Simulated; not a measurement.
## MgO (001) on TiC(001): work function and capacitance

Wanted: Δφ, ε and EOT of MgO (001) on TiC(001).

Calculated with an electronic-structure code; plane-wave DFT, LDA, built-in PAW.

## (1) Starting point

The cell holds 8 atoms: 4 Ti and 4 C. Its edges and angles: a = 2.977 Å, b = 2.977 Å, c = 24.643 Å, α = 90.0°, β = 90.0°, γ = 90.0°. Vacuum lies along c.

## (2) The bare metal

The metal alone, strained to the film's lattice, gives the work function from which the change is counted. The dipole correction removes the false field that a one-sided slab makes across the periodic vacuum, so each face gets a flat vacuum level of its own.

Input file input.yaml:

```yaml
crystal:
  lattice:
    - [2.97691955, 0.0, 0.0]
    - [0.0, 2.97691955, 0.0]
    - [0.0, 0.0, 24.6426870949]
  atoms:
    - { symbol: Ti, position: [0.5, 0.5, 0.3652199115] }
    - { symbol: C, position: [0.0, 0.0, 0.3652199115] }
    - { symbol: Ti, position: [0.0, 0.0, 0.4550733038] }
    - { symbol: C, position: [0.5, 0.5, 0.4550733038] }
    - { symbol: Ti, position: [0.5, 0.5, 0.5449266962] }
    - { symbol: C, position: [0.0, 0.0, 0.5449266962] }
    - { symbol: Ti, position: [0.0, 0.0, 0.6347800885] }
    - { symbol: C, position: [0.5, 0.5, 0.6347800885] }
kpoints:
  mp_grid: { grid: [12, 12, 1] }
hamiltonian:
  xc: lda
scf:
  occupations: { method: fermi_dirac, width: 0.1 }
  convergence: { dr2_threshold: 1.0e-09 }
efield:
  axis: 3
  dipole_correction: true
  ramp_position: 0.97
  ramp_width: 0.06
relax:
  f_tol: 0.005
  max_steps: 90
  constraints: [{ sites: [0, 1, 2, 3] }]
output:
  write_potential: true
  write_density: true
  volumetric_format: npy
```

On the command line:

```bash
dft run input.yaml --threads 8 --pin off --max-ram 12288MiB --backend cpu --events-out ev --progress --plain --runs-dir out
```

Numbers of over 12 decimals in the logs are rounded to 6 here.

Log:

```text
Engine: dft, aarch64-unknown-linux-gnu
Pseudopotentials: kind: paw
Pseudopotential: Ti, paw, valence charge 12, recommended cutoff 420 eV (normal), Ti.paw
Pseudopotential: C, paw, valence charge 4, recommended cutoff 420 eV (normal), C.paw
Functional definition: SPW92
  exchange = slater_x
  correlation = pw_c
Crystal: 8 atoms, lattice volume = 218.385 Å³
Basis set: ecut = 420 eV, 4135 PW (Γ)
Bands: 40, of which v1, the nominal top of the filled ones, is band 32 counted from 1 (31 counted from 0)
Symmetry: 8 space group operations
k-points: 28 of 144
Non-local potential: Ti, projectors of the file, l = 0: 3, l = 1: 2, l = 2: 3, l = 3: 1
Non-local potential: C, projectors of the file, l = 0: 2, l = 1: 2, l = 2: 1
PAW form: soft (Blöchl's): semilocal exchange-correlation on the pseudo side does not see the compensation charge
PAW frozen core: Ti, regenerated for the run's functional, and the local potential with it (the file was generated under x = pbe(κ = 0.804, μ = 0.219515), c = pbe(β = 0.066725))
PAW frozen core: C, regenerated for the run's functional, and the local potential with it (the file was generated under x = pbe(κ = 0.804, μ = 0.219515), c = pbe(β = 0.066725))
PAW one-centre angular grid: Ti, 590 points (default); XC on 64 Gauss nodes
PAW one-centre angular grid: C, 110 points (default); XC on 64 Gauss nodes
Initial density: superposition of atomic densities (neutral atoms: chi_scale 0, normalization atom), corrected by the library's trained network
Initial wavefunctions: pseudopotential atomic-orbital guess
Functional: x = slater, c = lda
SCF iter   1: F=—  HF=-10778.094307 eV  |F-HF|=—  |Δ(HF+E_count)|=         —  Δρ=6.21e-3  dr2=1.22e-1  ethr=1.77e-3  p=0.000 e·Å  D=1.01e-14 V/Å  ΔV_dip=-0.00 eV  dr2_dipole=3.06e-7  V_vac-E_F(+/−)=4.36/4.36 eV  ⟨swp⟩=7.0  Hψ=5138  notcnv=0
efield: sawtooth ramp at fractional position 0.9700 (set: `efield.ramp_position`, or a place that a band, a saddle search or an elastic batch's reference lends), width 0.0600; the density the first Hamiltonian is built on has a dipole p = 0.000 e·Å; the dipole correction subtracts the counter field D = 1.01e-14 V/Å, which shifts the + side's vacuum level by -0.00 eV against the − side's; the planar-averaged density in the ramp window peaks in size at 2.8e-5 e/Å³
preconditioner: auto → LDOS  [metal: Δε(μ)=0.019 eV  Ē_g=6.331 eV  σ=0.100 eV  W_gap=0.05  n_scr=36 (ndim 8)  ℏωp=14.2 eV  f_vac=0.582  D(μ)=1.36/eV (n_scr^D=8)  β→1.0]
SCF iter   2: F=—  HF=-10778.109302 eV  |F-HF|=—  |Δ(HF+E_count)|=   1.50e-2  Δρ=7.98e-3  dr2=2.15e-1  ethr=1.91e-4  p=0.000 e·Å  D=1.15e-4 V/Å  ΔV_dip=-0.00 eV  dr2_dipole=3.40e-7  V_vac-E_F(+/−)=4.31/4.31 eV  ⟨swp⟩=2.1  Hψ=2028  notcnv=0
SCF iter   3: F=—  HF=-10778.076115 eV  |F-HF|=—  |Δ(HF+E_count)|=   3.32e-2  Δρ=5.99e-4  dr2=7.28e-4  ethr=1.91e-4  p=0.000 e·Å  D=4.28e-5 V/Å  ΔV_dip=-0.00 eV  dr2_dipole=1.28e-7  V_vac-E_F(+/−)=4.27/4.27 eV  ⟨swp⟩=2.0  Hψ=1790  notcnv=0
SCF iter   4: F=—  HF=-10778.076103 eV  |F-HF|=—  |Δ(HF+E_count)|=   1.23e-5  Δρ=4.56e-4  dr2=5.77e-4  ethr=1.14e-6  p=-0.000 e·Å  D=-8.09e-6 V/Å  ΔV_dip=0.00 eV  dr2_dipole=8.22e-10  V_vac-E_F(+/−)=4.26/4.26 eV  ⟨swp⟩=3.1  Hψ=2117  notcnv=0
SCF iter   5: F=—  HF=-10778.076020 eV  |F-HF|=—  |Δ(HF+E_count)|=   8.29e-5  Δρ=8.35e-5  dr2=1.26e-5  ethr=9.01e-7  p=-0.000 e·Å  D=-4.10e-6 V/Å  ΔV_dip=0.00 eV  dr2_dipole=3.76e-10  V_vac-E_F(+/−)=4.26/4.26 eV  ⟨swp⟩=2.0  Hψ=1492  notcnv=0
SCF iter   6: F=—  HF=-10778.076017 eV  |F-HF|=—  |Δ(HF+E_count)|=   3.30e-6  Δρ=1.72e-5  dr2=1.26e-6  ethr=1.96e-8  p=0.000 e·Å  D=1.28e-6 V/Å  ΔV_dip=-0.00 eV  dr2_dipole=4.12e-11  V_vac-E_F(+/−)=4.25/4.25 eV  ⟨swp⟩=3.4  Hψ=2320  notcnv=0
SCF iter   7: F=—  HF=-10778.075921 eV  |F-HF|=—  |Δ(HF+E_count)|=   9.51e-5  Δρ=6.12e-6  dr2=6.02e-8  ethr=1.97e-9  p=0.000 e·Å  D=3.32e-8 V/Å  ΔV_dip=-0.00 eV  dr2_dipole=3.62e-13  V_vac-E_F(+/−)=4.25/4.25 eV  ⟨swp⟩=2.4  Hψ=1904  notcnv=0
SCF iter   8: F=—  HF=-10778.075921 eV  |F-HF|=—  |Δ(HF+E_count)|=   4.77e-8  Δρ=2.12e-6  dr2=1.20e-8  ethr=9.41e-11  p=-0.000 e·Å  D=-2.11e-7 V/Å  ΔV_dip=0.00 eV  dr2_dipole=1.63e-12  V_vac-E_F(+/−)=4.25/4.25 eV  ⟨swp⟩=3.2  Hψ=2386  notcnv=0
SCF iter   9: F=—  HF=-10778.075921 eV  |F-HF|=—  |Δ(HF+E_count)|=   1.62e-9  Δρ=7.11e-7  dr2=1.10e-9  ethr=1.88e-11  p=-0.000 e·Å  D=-3.30e-8 V/Å  ΔV_dip=0.00 eV  dr2_dipole=3.30e-14  V_vac-E_F(+/−)=4.25/4.25 eV  ⟨swp⟩=2.7  Hψ=1735  notcnv=0
SCF iter  10: F=-10778.075921 eV  HF=-10778.075921 eV  |F-HF|=2.00e-11  |Δ(HF+E_count)|=  1.64e-11  Δρ=1.11e-7  dr2=3.20e-11  ethr=1.56e-12  p=-0.000 e·Å  D=-1.73e-8 V/Å  ΔV_dip=0.00 eV  dr2_dipole=9.10e-15  V_vac-E_F(+/−)=4.25/4.25 eV  ⟨swp⟩=8.1  Hψ=6313  notcnv=0
SCF 1 converged in 10 iterations: F = -10778.075921 eV  dr2 = 3.20e-11
  greatest PAW one-centre occupation: 0.999 electrons in one spin orbital (limit 2), on the Ti atom at site 4 (counted from 0), in its partial waves of l = 0
relax step   1: F+E_penalty+E_count = -10778.07592149 eV  Δ(F+E_penalty+E_count) = +0.000e0 eV  max|allowed force component| = 1.898e0 eV/Å  Δτ_max = 0.0000 Å  (10 SCF iters, accepted)
Initial density: handed on by an earlier stage of this run
Initial wavefunctions: those handed on with the density
iter 1 solved again at ethr=7.33e-4 eV; its pass at ethr=3.10e-3 eV (dr2=4.69e-1 eV) is discarded
SCF iter   1: F=—  HF=-10778.304066 eV  |F-HF|=—  |Δ(HF+E_count)|=         —  Δρ=1.00e-2  dr2=4.70e-1  ethr=7.33e-4  p=-0.000 e·Å  D=-2.19e-8 V/Å  ΔV_dip=0.00 eV  dr2_dipole=1.32e-3  V_vac-E_F(+/−)=4.37/4.37 eV  ⟨swp⟩=1.4  Hψ=4772  notcnv=0
efield: sawtooth ramp at fractional position 0.9700 (set: `efield.ramp_position`, or a place that a band, a saddle search or an elastic batch's reference lends), width 0.0600; the density the first Hamiltonian is built on has a dipole p = -0.000 e·Å; the dipole correction subtracts the counter field D = -2.19e-8 V/Å, which shifts the + side's vacuum level by +0.00 eV against the − side's; the planar-averaged density in the ramp window peaks in size at 4.1e-6 e/Å³
preconditioner: auto → LDOS  [metal: Δε(μ)=0.054 eV  Ē_g=6.502 eV  σ=0.100 eV  W_gap=0.13  n_scr=36 (ndim 8)  ℏωp=14.2 eV  f_vac=0.591  D(μ)=1.43/eV (n_scr^D=8)  β→1.0]
SCF iter   2: F=—  HF=-10778.335298 eV  |F-HF|=—  |Δ(HF+E_count)|=   3.12e-2  Δρ=7.96e-3  dr2=5.62e-1  ethr=7.33e-4  p=0.009 e·Å  D=7.64e-3 V/Å  ΔV_dip=-0.19 eV  dr2_dipole=6.70e-3  V_vac-E_F(+/−)=4.08/4.26 eV  ⟨swp⟩=3.6  Hψ=2042  notcnv=0
[...]
SCF iter   3: F=—  HF=-10778.264439 eV  |F-HF|=—  |Δ(HF+E_count)|=   1.82e-2  Δρ=7.88e-4  dr2=3.39e-3  ethr=2.06e-4  p=-0.021 e·Å  D=-1.76e-2 V/Å  ΔV_dip=0.43 eV  dr2_dipole=4.77e-5  V_vac-E_F(+/−)=4.73/4.30 eV  ⟨swp⟩=2.1  Hψ=1700  notcnv=0
SCF iter   4: F=—  HF=-10778.263644 eV  |F-HF|=—  |Δ(HF+E_count)|=   7.95e-4  Δρ=2.67e-4  dr2=2.05e-4  ethr=5.30e-6  p=-0.020 e·Å  D=-1.63e-2 V/Å  ΔV_dip=0.40 eV  dr2_dipole=1.56e-6  V_vac-E_F(+/−)=4.71/4.31 eV  ⟨swp⟩=2.9  Hψ=1881  notcnv=0
SCF iter   5: F=—  HF=-10778.263622 eV  |F-HF|=—  |Δ(HF+E_count)|=   2.11e-5  Δρ=6.36e-5  dr2=1.52e-5  ethr=3.21e-7  p=-0.020 e·Å  D=-1.67e-2 V/Å  ΔV_dip=0.41 eV  dr2_dipole=4.61e-7  V_vac-E_F(+/−)=4.72/4.30 eV  ⟨swp⟩=2.4  Hψ=1731  notcnv=0
SCF iter   6: F=—  HF=-10778.263625 eV  |F-HF|=—  |Δ(HF+E_count)|=   3.02e-6  Δρ=1.68e-5  dr2=5.60e-7  ethr=2.37e-8  p=-0.020 e·Å  D=-1.70e-2 V/Å  ΔV_dip=0.42 eV  dr2_dipole=4.30e-10  V_vac-E_F(+/−)=4.72/4.30 eV  ⟨swp⟩=2.5  Hψ=1803  notcnv=0
SCF iter   7: F=—  HF=-10778.263528 eV  |F-HF|=—  |Δ(HF+E_count)|=   9.77e-5  Δρ=4.90e-6  dr2=4.95e-8  ethr=8.75e-10  p=-0.020 e·Å  D=-1.70e-2 V/Å  ΔV_dip=0.42 eV  dr2_dipole=2.84e-10  V_vac-E_F(+/−)=4.72/4.30 eV  ⟨swp⟩=2.8  Hψ=2099  notcnv=0
SCF iter   8: F=—  HF=-10778.263528 eV  |F-HF|=—  |Δ(HF+E_count)|=   5.39e-8  Δρ=1.75e-6  dr2=5.30e-9  ethr=7.73e-11  p=-0.020 e·Å  D=-1.70e-2 V/Å  ΔV_dip=0.42 eV  dr2_dipole=5.99e-11  V_vac-E_F(+/−)=4.72/4.30 eV  ⟨swp⟩=2.8  Hψ=1873  notcnv=0
SCF iter   9: F=-10778.263528 eV  HF=-10778.263528 eV  |F-HF|=2.29e-10  |Δ(HF+E_count)|=   8.96e-9  Δρ=5.41e-7  dr2=6.20e-10  ethr=1.56e-12  p=-0.020 e·Å  D=-1.70e-2 V/Å  ΔV_dip=0.42 eV  dr2_dipole=7.10e-12  V_vac-E_F(+/−)=4.72/4.30 eV  ⟨swp⟩=8.9  Hψ=6807  notcnv=0
SCF 3 converged in 9 iterations: F = -10778.263528 eV  dr2 = 6.20e-10
relax step   3: F+E_penalty+E_count = -10778.26352790 eV  Δ(F+E_penalty+E_count) = -1.884e-2 eV  max|allowed force component| = 3.824e-2 eV/Å  Δτ_max = 0.0633 Å  (9 SCF iters, accepted)
[...]
relax step   4: F+E_penalty+E_count = -10778.26360068 eV  Δ(F+E_penalty+E_count) = -7.278e-5 eV  max|allowed force component| = 8.609e-3 eV/Å  Δτ_max = 0.0026 Å  (6 SCF iters, accepted)
SCF iter   1: F=—  HF=-10778.263706 eV  |F-HF|=—  |Δ(HF+E_count)|=         —  Δρ=4.64e-5  dr2=2.30e-5  ethr=1.46e-7  p=-0.020 e·Å  D=-1.69e-2 V/Å  ΔV_dip=0.42 eV  dr2_dipole=4.55e-6  V_vac-E_F(+/−)=4.72/4.30 eV  ⟨swp⟩=2.0  Hψ=1697  notcnv=0
efield: sawtooth ramp at fractional position 0.9700 (set: `efield.ramp_position`, or a place that a band, a saddle search or an elastic batch's reference lends), width 0.0600; the density the first Hamiltonian is built on has a dipole p = -0.020 e·Å; the dipole correction subtracts the counter field D = -1.69e-2 V/Å, which shifts the + side's vacuum level by +0.42 eV against the − side's; the planar-averaged density in the ramp window peaks in size at 3.3e-6 e/Å³
SCF iter   2: F=—  HF=-10778.263703 eV  |F-HF|=—  |Δ(HF+E_count)|=   2.62e-6  Δρ=4.44e-5  dr2=1.68e-5  ethr=3.60e-8  p=-0.021 e·Å  D=-1.70e-2 V/Å  ΔV_dip=0.42 eV  dr2_dipole=8.13e-7  V_vac-E_F(+/−)=4.72/4.30 eV  ⟨swp⟩=2.0  Hψ=1713  notcnv=0
SCF iter   3: F=—  HF=-10778.263699 eV  |F-HF|=—  |Δ(HF+E_count)|=   4.32e-6  Δρ=1.00e-5  dr2=5.14e-7  ethr=2.62e-8  p=-0.020 e·Å  D=-1.70e-2 V/Å  ΔV_dip=0.42 eV  dr2_dipole=7.48e-9  V_vac-E_F(+/−)=4.72/4.30 eV  ⟨swp⟩=2.0  Hψ=1553  notcnv=0
SCF iter   4: F=—  HF=-10778.263603 eV  |F-HF|=—  |Δ(HF+E_count)|=   9.59e-5  Δρ=1.75e-6  dr2=1.07e-8  ethr=8.04e-10  p=-0.020 e·Å  D=-1.70e-2 V/Å  ΔV_dip=0.42 eV  dr2_dipole=4.84e-10  V_vac-E_F(+/−)=4.72/4.30 eV  ⟨swp⟩=3.0  Hψ=1832  notcnv=0
SCF iter   5: F=-10778.263603 eV  HF=-10778.263603 eV  |F-HF|=4.09e-10  |Δ(HF+E_count)|=  8.15e-10  Δρ=5.63e-7  dr2=9.26e-10  ethr=1.56e-12  p=-0.020 e·Å  D=-1.70e-2 V/Å  ΔV_dip=0.42 eV  dr2_dipole=3.94e-11  V_vac-E_F(+/−)=4.72/4.30 eV  ⟨swp⟩=9.1  Hψ=7286  notcnv=0
SCF 5 converged in 5 iterations: F = -10778.263603 eV  dr2 = 9.26e-10
relax step   5: F+E_penalty+E_count = -10778.26360288 eV  Δ(F+E_penalty+E_count) = -2.201e-6 eV  max|allowed force component| = 2.031e-3 eV/Å  Δτ_max = 0.0006 Å  (5 SCF iters, accepted)
NSCF: frozen V_eff on 28 k-points
the band table was solved once a step of the walk had ended and its energy, with any forces and stress, was formed, with the checks that follow a solve (5004 applications of the Hamiltonian). They found nothing against the state; the energy, forces and stress were not computed again (output.eigenvalues in the input reference)
WARN: The output density's exchange-correlation potential varies sharply where the density is thin. Do not read a vacuum level from v_tot or v_xc, or from such a field of the output density. On a cell that repeats whose density bears no net charge and no dipole along the vacuum's axis use v_es (v_loc + v_h of the components); under efield.dipole_correction with no amplitude use v_es + v_field, which holds any externa [...]
SCF converged after 5 iterations
Free energy (F): -10778.263603 eV
Harris-Foulkes:  -10778.263603 eV  (|F-HF|=4.09e-10)
Internal energy: -10778.217061 eV  (E = F + TS)
E sigma→0 (E₀):  -10778.240332 eV
Entropy (-TS):   -0.046541 eV (-5.818 meV/atom)
Fermi energy:    2.479962 eV
Dipole field:    D = -0.016964 V/Å  (p = -0.020473 e·Å, saw-weighted, corrected)
Work function:   Φ+ = 4.7198 eV   Φ− = 4.3018 eV
Levels:          The Fermi level and band energies are counted from a zero that moves with the ramp; work functions are not
--- Per-component energies (eV) ---
  E_band       = -1198.971873
  E_kinetic    = 1453.413296
  E_local      = -77589.662158  (includes V_loc(G=0)·N_el)
  E_nonlocal   = 149.978191
  E_hartree    = 38115.096418
  E_xc         = -584.747294
  E_vxc        = -733.351950  (∫ρ·V_xc dr)
  E_paw        = -4357.873002  (= ΣΔE_a)
  E_vpaw       = -709.458828  (= ΣTr[D̂ρ^β])
  E_aug_tail   = 0.000479  (compensation charges beyond the density's cutoff)
  E_efield     = 0.000174  (sawtooth field / dipole correction)
  E_vefield    = -0.080951  (∫n·V_field dr)
  E_ewald      = 32034.021703
  E_core_change = 1.555131  (= ΣΔE_core)
  E_smearing   = -0.046541  (= −TS)
  E_closure    = -0.000000  (closes the sum)
  Σ components = -10778.263603   (vs F -10778.263603, Δ=0.00e0)
--- Forces (eV/Å), atoms counted from 1 ---
  atom   1  Ti     0.00000000     0.00000000     1.92709141
  atom   2  C      0.00000000     0.00000000    -0.79084479
  atom   3  Ti    -0.00000000     0.00000000    -0.34426458
  atom   4  C      0.00000000     0.00000000    -0.79149179
  atom   5  Ti     0.00000000     0.00000000    -0.00017662
  atom   6  C      0.00000000     0.00000000    -0.00161100
  atom   7  Ti     0.00000000     0.00000000     0.00203094
  atom   8  C      0.00000000     0.00000000    -0.00094043
  max |Σ_I F_I| component: 2.07e-4 eV/Å
--- Band table (eV; the first three rows and the last of 28) ---
  k-point 0: bands = [... 28 lower, 2.3956, 2.5437, 2.5437, 2.9254, 3.0566, 3.0566, 3.7336, 4.0168, ... 4 higher]
  k-point 1: bands = [... 28 lower, 2.1574, 2.3884, 2.7423, 2.8246, 3.0497, 3.1870, 3.2564, 3.6694, ... 4 higher]
  k-point 2: bands = [... 28 lower, 1.3930, 1.5813, 1.9708, 2.1704, 3.4046, 3.5888, 3.6374, 3.8686, ... 4 higher]
  k-point 27: bands = [... 28 lower, 1.6039, 1.6039, 2.0912, 2.0912, 2.4971, 2.6778, 4.0695, 4.0695, ... 4 higher]
--- Relaxed structure (5 steps of the walk, 5 accepted, 0 SCFs on fresh bases) ---
  F+E_penalty+E_count = -10778.26360288 eV   max|allowed force component| = 2.031e-3 eV/Å
  atoms:
    - { symbol: Ti, position: [0.5, 0.5, 0.3652199115] }
    - { symbol: C, position: [0.0, 0.0, 0.3652199115] }
    - { symbol: Ti, position: [0.0, 0.0, 0.455073] }
    - { symbol: C, position: [0.5, 0.5, 0.455073] }
    - { symbol: Ti, position: [0.5, 0.5, 0.540840] }
    - { symbol: C, position: [0, 0.0, 0.541551] }
    - { symbol: Ti, position: [0, 0.0, 0.625399] }
    - { symbol: C, position: [0.5, 0.5, 0.629940] }
```

Wall time 12 s (8 threads of Arm Neoverse V2, shared host); peak memory 0.75 GiB.

The steps of the relaxation:

```tsv
step	energy less that of the first step (eV)	largest force component (eV/Å)
1	0.0000	1.8983
2	-0.1688	0.5489
3	-0.1876	0.0382
4	-0.1877	0.0086
5	-0.1877	0.0020
```

Forces are held to the 8 operations that the run works with; a distortion that breaks them can't arise in this run.

The atoms that moved most (Å):

```tsv
atom	dx	dy	dz	length
Ti7	0.000	0.000	-0.231	0.231
C8	0.000	0.000	-0.119	0.119
Ti5	0.000	0.000	-0.101	0.101
C6	0.000	0.000	-0.083	0.083
```

The relaxed structure:

```cif
data_structure
_symmetry_space_group_name_H-M 'P 1'
_symmetry_Int_Tables_number 1
_cell_length_a 2.9769
_cell_length_b 2.9769
_cell_length_c 24.6427
_cell_angle_alpha 90.000
_cell_angle_beta 90.000
_cell_angle_gamma 90.000
_cell_volume 218.38
loop_
_atom_site_label
_atom_site_type_symbol
_atom_site_fract_x
_atom_site_fract_y
_atom_site_fract_z
_atom_site_occupancy
Ti1 Ti 0.50000 0.50000 0.36522 1
C2 C 0.00000 0.00000 0.36522 1
Ti3 Ti 0.00000 0.00000 0.45507 1
C4 C 0.50000 0.50000 0.45507 1
Ti5 Ti 0.50000 0.50000 0.54084 1
C6 C 0.00000 0.00000 0.54155 1
Ti7 Ti 0.00000 0.00000 0.62540 1
C8 C 0.50000 0.50000 0.62994 1
```

This step gave:

```
energy at zero smearing        : -10778.2403 eV
work function, upper face      : 4.720 eV
work function, lower face      : 4.302 eV
dipole along the normal        : -0.02047 e·Å
step between the vacuum levels : 0.4180 eV
```

Running mean over 2.214 and then 2.105 Å of the planar mean; the ramp of the sawtooth is left out. Electron's electrostatic potential energy less the Fermi level against z:

z (Å), electron's electrostatic potential energy less the Fermi level (eV) and a bar from the least value:
```
      3.5       4.30 #############################
      4.0       4.30 #############################
      4.5       4.30 #############################
      5.0       4.29 #############################
      5.5       4.25 #############################
      6.0       4.13 #############################
      6.5       3.64 ############################
      7.0       2.27 #########################
      7.5      -0.13 ####################
      8.0      -2.96 #############
      8.5      -5.62 ########
      9.0      -7.51 ####
      9.5      -8.33 ##
     10.0      -8.54 #
     10.5      -8.63 #
     11.0      -8.80 #
     11.5      -9.03 
     12.0      -9.15 
     12.5      -9.18 
     13.0      -9.19 
     13.5      -9.15 
     14.0      -9.10 
     14.5      -9.00 
     15.0      -8.61 #
     15.5      -7.45 ####
     16.0      -5.22 #########
     16.5      -2.38 ###############
     17.0       0.50 #####################
     17.5       2.86 ##########################
     18.0       4.16 #############################
     18.5       4.58 ##############################
     19.0       4.68 ##############################
     19.5       4.71 ##############################
     20.0       4.72 ##############################
     20.5       4.72 ##############################
     21.0       4.72 ##############################
     21.5       4.72 ##############################
```

The relaxation took 5 steps and lowered the energy by 0.19 eV; the largest force on the free atoms ends at 0.0020 eV/Å.

The work function of the upper face is 4.72 eV.

(Part 1 of 6 ends here.)

[Logs are printed without paths, hosts, clocks, repeated set-up lines and the standing remarks that a program may print on its own settings, such as how far it seeks lower states.]

[Hosts, paths, dates, database ids (printed as entryN), source tags and the programs' standing remarks are cut or masked in the printed files.]

[Maps of the electrostatic potential energy from the program leave out the sawtooth potential of an applied field or a dipole correction, so their vacuum need not be flat; planar profiles and work functions include it.]
